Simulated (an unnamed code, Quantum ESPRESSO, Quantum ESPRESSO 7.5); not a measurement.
## Conductance against width: a Ga chain with one bond drawn out

How fast does transmission decay with width? The series: a Ga chain with one bond drawn out.

Program: Quantum ESPRESSO 7.5. Level of theory: plane-wave DFT, PBE, GBRV ultrasoft pseudopotentials (cross-check by the unnamed code with PAW datasets). Results are calculated unless marked as measured.

## 1. Starting point

The cell holds 10 atoms: 10 Ga. Its edges and angles: a = 7.500 Å, b = 7.500 Å, c = 26.000 Å, α = 90.0°, β = 90.0°, γ = 90.0°. Regions: left lead, 5 atoms (5 Ga); right lead, 5 atoms (5 Ga). Vacuum lies along a and b. The structure is stacked along c, and the current runs across the ab planes.

## 2. SCF with pw.x, 0.5 Å

One periodic cell holds a stretch of lead, the junction and more lead; the atoms stay as built.

Input file j0.scf.in:

```
&control
  prefix = 'j0.scf'
  outdir = './out'
  pseudo_dir = './pseudo'
  calculation = 'scf'
  tprnfor = .true.
/
&system
  ibrav = 0
  nat = 10
  ntyp = 1
  ecutwfc = 34
  ecutrho = 170
  occupations = 'smearing'
  smearing = 'mv'
  degauss = 0.01
/
&electrons
  conv_thr = 1e-07
  mixing_beta = 0.25
  electron_maxstep = 120
  mixing_mode = 'local-TF'
/
ATOMIC_SPECIES
  Ga  69.7230  ga_pbe_v1.4.uspp.F.UPF
CELL_PARAMETERS angstrom
  7.50000000000000 0.00000000000000 0.00000000000000
  0.00000000000000 7.50000000000000 0.00000000000000
  0.00000000000000 0.00000000000000 26.00000000000000
ATOMIC_POSITIONS crystal
  Ga  0.500000000000 0.500000000000 0.000000000000
  Ga  0.500000000000 0.500000000000 0.098076923077
  Ga  0.500000000000 0.500000000000 0.196153846154
  Ga  0.500000000000 0.500000000000 0.294230769231
  Ga  0.500000000000 0.500000000000 0.392307692308
  Ga  0.500000000000 0.500000000000 0.509615384615
  Ga  0.500000000000 0.500000000000 0.607692307692
  Ga  0.500000000000 0.500000000000 0.705769230769
  Ga  0.500000000000 0.500000000000 0.803846153846
  Ga  0.500000000000 0.500000000000 0.901923076923
K_POINTS automatic
  1 1 3 0 0 0
```

Launch:

```console
OMP_NUM_THREADS=1 mpirun -n 4 pw.x -nk 1 -in j0.scf.in > j0.scf.out
```

Output:

```text
Program PWSCF v.7.5 starts
[citation notice left out]

     Parallel version (MPI & OpenMP), running on       4 processor cores
     Number of MPI processes:                 4
     Threads/MPI process:                     1

     MPI processes distributed on     1 nodes
[...]
Current dimensions of program PWSCF are:
     Max number of different atomic species (ntypx) = 10
     Max number of k-points (npk) =  40000
     Max angular momentum in pseudopotentials (lmaxx) =  4
     Message from routine setup:
     using ibrav=0 with symmetry is DISCOURAGED, use correct ibrav instead

     R & G space division:  proc/nbgrp/npool/nimage =       4
     Subspace diagonalization in iterative solution of the eigenvalue problem:
     a serial algorithm will be used

     Parallelization info
     --------------------
     sticks:   dense  smooth     PW     G-vecs:    dense   smooth      PW
     Min         677     544    138                92335    66118    8434
     Max         678     545    139                92354    66129    8445
     Sum        2709    2177    553               369367   264495   33755

     Using Slab Decomposition

     bravais-lattice index     =            0
     lattice parameter (alat)  =      14.1729  a.u.
     unit-cell volume          =    9869.4392 (a.u.)^3
     number of atoms/cell      =           10
     number of atomic types    =            1
     number of electrons       =       190.00
     number of Kohn-Sham states=          114
     kinetic-energy cutoff     =      34.0000  Ry
     charge density cutoff     =     170.0000  Ry
     scf convergence threshold =      1.0E-07
     mixing beta               =       0.2500
     number of iterations used =            8  local-TF  mixing
     Exchange-correlation=  SLA  PW   PBX  PBC
                           (   1   4   3   4   0   0   0)

     celldm(1)=  14.172946  celldm(2)=   0.000000  celldm(3)=   0.000000
     celldm(4)=   0.000000  celldm(5)=   0.000000  celldm(6)=   0.000000

     crystal axes: (cart. coord. in units of alat)
               a(1) = (   1.000000   0.000000   0.000000 )
               a(2) = (   0.000000   1.000000   0.000000 )
               a(3) = (   0.000000   0.000000   3.466667 )

     reciprocal axes: (cart. coord. in units 2 pi/alat)
               b(1) = (  1.000000  0.000000  0.000000 )
               b(2) = (  0.000000  1.000000  0.000000 )
               b(3) = (  0.000000  0.000000  0.288462 )

     PseudoPot. # 1 for Ga read from file:
     ./pseudo/ga_pbe_v1.4.uspp.F.UPF
     Pseudo is Ultrasoft + core correction, Zval = 19.0
     Generated by new atomic code, or converted to UPF format
     Using radial grid of  871 points,  6 beta functions with:
                l(1) =   0
                l(2) =   0
                l(3) =   1
                l(4) =   1
                l(5) =   2
                l(6) =   2
     Q(r) pseudized with  8 coefficients,  rinner =    1.250   1.250   1.250
                                                       1.250   1.250

     atomic species   valence    mass     pseudopotential
     Ga               19.00    69.72300     Ga( 1.00)

      8 Sym. Ops. (no inversion) found

   Cartesian axes

     site n.     atom                  positions (alat units)
         1        Ga     tau(   1) = (   0.5000000   0.5000000   0.0000000  )
         2        Ga     tau(   2) = (   0.5000000   0.5000000   0.3400000  )
         3        Ga     tau(   3) = (   0.5000000   0.5000000   0.6800000  )
         4        Ga     tau(   4) = (   0.5000000   0.5000000   1.0200000  )
         5        Ga     tau(   5) = (   0.5000000   0.5000000   1.3600000  )
         6        Ga     tau(   6) = (   0.5000000   0.5000000   1.7666667  )
         7        Ga     tau(   7) = (   0.5000000   0.5000000   2.1066667  )
         8        Ga     tau(   8) = (   0.5000000   0.5000000   2.4466667  )
         9        Ga     tau(   9) = (   0.5000000   0.5000000   2.7866667  )
        10        Ga     tau(  10) = (   0.5000000   0.5000000   3.1266667  )

     number of k points=     2  Marzari-Vanderbilt smearing, width (Ry)=  0.0100
                       cart. coord. in units 2pi/alat
        k(    1) = (   0.0000000   0.0000000   0.0000000), wk =   0.6666667
        k(    2) = (   0.0000000   0.0000000   0.0961538), wk =   1.3333333

     Dense  grid:   369367 G-vectors     FFT dimensions: (  60,  60, 216)

     Smooth grid:   264495 G-vectors     FFT dimensions: (  54,  54, 192)

     Estimated max dynamical RAM per process >     420.65 MB

     Estimated total dynamical RAM >       1.64 GB

     Initial potential from superposition of free atoms

     starting charge     180.0000, renormalised to     190.0000

     negative rho (up, down):  5.796E-03 0.000E+00
     Starting wfcs are  120 randomized atomic wfcs

     total cpu time spent up to now is        2.6 secs

     per-process dynamical memory:   126.9 Mb

     Self-consistent Calculation

     iteration #  1     ecut=    34.00 Ry     beta= 0.25
     Davidson diagonalization with overlap
     ethr =  1.00E-02,  avg # of iterations =  7.0

     negative rho (up, down):  2.844E-01 0.000E+00

     total cpu time spent up to now is       12.6 secs

     total energy              =   -4142.62488813 Ry
     estimated scf accuracy    <     206.28014990 Ry

     iteration #  2     ecut=    34.00 Ry     beta= 0.25
[...]
negative rho (up, down):  4.274E-01 0.000E+00

[...]
total energy              =   -4152.77342819 Ry
     estimated scf accuracy    <      18.98342483 Ry

     iteration #  3     ecut=    34.00 Ry     beta= 0.25
[...]
negative rho (up, down):  5.977E-01 0.000E+00

[...]
total energy              =   -4152.02928903 Ry
     estimated scf accuracy    <       5.47826622 Ry

     iteration #  4     ecut=    34.00 Ry     beta= 0.25
[...]
negative rho (up, down):  6.543E-01 0.000E+00

[...]
total energy              =   -4152.31947836 Ry
     estimated scf accuracy    <       0.81762653 Ry

     iteration #  5     ecut=    34.00 Ry     beta= 0.25
[...]
negative rho (up, down):  5.956E-01 0.000E+00

[...]
total energy              =   -4152.47011331 Ry
     estimated scf accuracy    <       0.28168755 Ry

     iteration #  6     ecut=    34.00 Ry     beta= 0.25
[...]
negative rho (up, down):  4.161E-01 0.000E+00

[...]
total energy              =   -4152.39124641 Ry
     estimated scf accuracy    <       0.14279001 Ry

     iteration #  7     ecut=    34.00 Ry     beta= 0.25
[...]
negative rho (up, down):  4.363E-01 0.000E+00

[...]
total energy              =   -4152.40683224 Ry
     estimated scf accuracy    <       0.01617481 Ry

     iteration #  8     ecut=    34.00 Ry     beta= 0.25
[...]
negative rho (up, down):  1.278E-01 0.000E+00

[...]
total energy              =   -4152.39191622 Ry
     estimated scf accuracy    <       0.01778870 Ry

     iteration #  9     ecut=    34.00 Ry     beta= 0.25
[...]
negative rho (up, down):  4.073E-02 0.000E+00

[...]
total energy              =   -4152.38862765 Ry
     estimated scf accuracy    <       0.01990673 Ry

     iteration # 10     ecut=    34.00 Ry     beta= 0.25
[...]
negative rho (up, down):  2.486E-02 0.000E+00

[...]
total energy              =   -4152.38937154 Ry
     estimated scf accuracy    <       0.00236242 Ry

     iteration # 11     ecut=    34.00 Ry     beta= 0.25
[...]
negative rho (up, down):  2.505E-03 0.000E+00

[...]
total energy              =   -4152.38844420 Ry
     estimated scf accuracy    <       0.00182179 Ry

     iteration # 12     ecut=    34.00 Ry     beta= 0.25
[...]
negative rho (up, down):  8.859E-04 0.000E+00

[...]
total energy              =   -4152.38865814 Ry
     estimated scf accuracy    <       0.00018969 Ry

     iteration # 13     ecut=    34.00 Ry     beta= 0.25
[...]
negative rho (up, down):  2.188E-04 0.000E+00

[...]
total energy              =   -4152.38866660 Ry
     estimated scf accuracy    <       0.00002174 Ry

     iteration # 14     ecut=    34.00 Ry     beta= 0.25
[...]
negative rho (up, down):  1.524E-04 0.000E+00

[...]
total energy              =   -4152.38866996 Ry
     estimated scf accuracy    <       0.00000209 Ry

     iteration # 15     ecut=    34.00 Ry     beta= 0.25
[...]
negative rho (up, down):  1.651E-04 0.000E+00

[...]
total energy              =   -4152.38867012 Ry
     estimated scf accuracy    <       0.00000129 Ry

     iteration # 16     ecut=    34.00 Ry     beta= 0.25
[...]
negative rho (up, down):  1.710E-04 0.000E+00

[...]
total energy              =   -4152.38867044 Ry
     estimated scf accuracy    <       0.00000051 Ry

     iteration # 17     ecut=    34.00 Ry     beta= 0.25
[...]
negative rho (up, down):  1.609E-04 0.000E+00

[...]
End of self-consistent calculation

          k = 0.0000 0.0000 0.0000 ( 33067 PWs)   bands (ev):

   -96.7574 -96.7574 -96.7573 -96.7573 -96.6945 -96.6939 -96.5626 -96.5626
   -96.5619 -96.5619 -96.5413 -96.5413 -96.5412 -96.5412 -96.5075 -96.5075
   -96.5073 -96.5073 -96.5055 -96.4970 -96.4950 -96.4950 -96.4949 -96.4949
   -96.4809 -96.4804 -96.4655 -96.4653 -96.4398 -96.4397 -17.2173 -17.1665
   -17.1654 -17.0862 -17.0862 -17.0821 -17.0821 -17.0801 -17.0801 -17.0526
   -17.0493 -17.0493 -16.9742 -16.9704 -16.9704 -16.9204 -16.9204 -16.8945
   -16.8944 -16.8778 -16.8777 -16.8774 -16.8774 -16.8593 -16.8592 -16.8584
   -16.8562 -16.8561 -16.8353 -16.8353 -16.8288 -16.8287 -16.8287 -16.8286
   -16.8054 -16.8054 -16.8054 -16.8053 -16.7930 -16.7930 -16.7747 -16.7471
   -16.7471 -16.6938 -16.6938 -16.6847 -16.6847 -16.6729 -16.5904 -16.5580
    -9.0551  -8.8784  -8.7859  -8.2922  -8.0603  -7.1968  -6.8997  -5.6102
    -5.2913  -3.5683  -3.1710  -1.9848  -1.9848  -1.7736  -1.7736  -1.7263
    -1.7263  -1.1310  -1.1310  -0.9814  -0.9721  -0.9721  -0.6815  -0.0234
    -0.0234   0.1686   0.1686   0.8533   1.0767   1.0996   1.3810   1.3811
     1.7163   1.7575

          k = 0.0000 0.0000 0.0962 ( 33055 PWs)   bands (ev):

   -96.7574 -96.7574 -96.7573 -96.7573 -96.6945 -96.6939 -96.5626 -96.5626
   -96.5619 -96.5619 -96.5413 -96.5413 -96.5412 -96.5412 -96.5075 -96.5075
   -96.5073 -96.5073 -96.5055 -96.4970 -96.4950 -96.4950 -96.4949 -96.4949
   -96.4809 -96.4804 -96.4654 -96.4653 -96.4398 -96.4397 -17.2128 -17.1902
   -17.1385 -17.0862 -17.0862 -17.0821 -17.0821 -17.0801 -17.0801 -17.0680
   -17.0493 -17.0493 -16.9703 -16.9703 -16.9597 -16.9209 -16.9209 -16.8945
   -16.8944 -16.8778 -16.8777 -16.8763 -16.8763 -16.8704 -16.8593 -16.8592
   -16.8562 -16.8561 -16.8367 -16.8367 -16.8288 -16.8287 -16.8287 -16.8286
   -16.8054 -16.8054 -16.8054 -16.8053 -16.7920 -16.7920 -16.7667 -16.7476
   -16.7476 -16.6934 -16.6934 -16.6849 -16.6849 -16.6768 -16.5883 -16.5589
    -9.0413  -8.9401  -8.6868  -8.4328  -7.8797  -7.4482  -6.5941  -6.0096
    -4.8338  -4.1023  -2.5770  -1.9616  -1.9616  -1.8758  -1.8758  -1.7106
    -1.5792  -1.5792  -1.3285  -1.3285  -0.7322  -0.7322  -0.3319  -0.3319
     0.0952   0.5117   0.5117   0.8644   0.9726   1.0232   1.0232   1.1184
     1.2579   1.4784

     the Fermi energy is    -1.7658 ev

!    total energy              =   -4152.38867051 Ry
     estimated scf accuracy    <       0.00000007 Ry
     smearing contrib. (-TS)   =       0.00151266 Ry
     internal energy E=F+TS    =   -4152.39018316 Ry

     The total energy is F=E-TS. E is the sum of the following terms:
     one-electron contribution =   -6245.68766353 Ry
     hartree contribution      =    3108.59146280 Ry
     xc contribution           =    -483.34587406 Ry
     ewald contribution        =    -531.94810837 Ry

     convergence has been achieved in  17 iterations

     negative rho (up, down):  1.609E-04 0.000E+00

     Forces acting on atoms (cartesian axes, Ry/au):

     atom    1 type  1   force =     0.00000000    0.00000000    0.00024914
     atom    2 type  1   force =     0.00000000    0.00000000    0.00066825
     atom    3 type  1   force =     0.00000000    0.00000000   -0.00076762
     atom    4 type  1   force =     0.00000000    0.00000000   -0.01599244
     atom    5 type  1   force =     0.00000000    0.00000000    0.02228217
     atom    6 type  1   force =     0.00000000    0.00000000   -0.02230632
     atom    7 type  1   force =     0.00000000    0.00000000    0.01594239
     atom    8 type  1   force =     0.00000000    0.00000000    0.00077316
     atom    9 type  1   force =     0.00000000    0.00000000   -0.00066259
     atom   10 type  1   force =     0.00000000    0.00000000   -0.00018614

     Total force =     0.038809     Total SCF correction =     0.001204

[...]
=------------------------------------------------------------------------------=
   JOB DONE.
=------------------------------------------------------------------------------=
```

Run time: 2.1 min. Hardware: 4 MPI ranks of Arm Neoverse V1, shared host; peak memory 1.7 GiB; 8.5 min of CPU time.

Read from the output:

- free energy: -56496.1260 eV
- Fermi energy: -1.766 eV

The run needed 17 iterations to bring the estimated error under 1e-07 Ry; the largest force on any atom, held or free, is 0.57 eV/Å.

[end of part 1 of 5]

[Logs are printed without paths, hosts, clocks, repeated set-up lines and the standing remarks that a program may print on its own settings, such as how far it seeks lower states.]

[Hosts, paths, dates, database ids (printed as entryN), source tags and the programs' standing remarks are cut or masked in the printed files.]

[Maps of the electrostatic potential energy from the unnamed code leave out the sawtooth potential of an applied field or a dipole correction, so their vacuum need not be flat; planar profiles and work functions include it.]
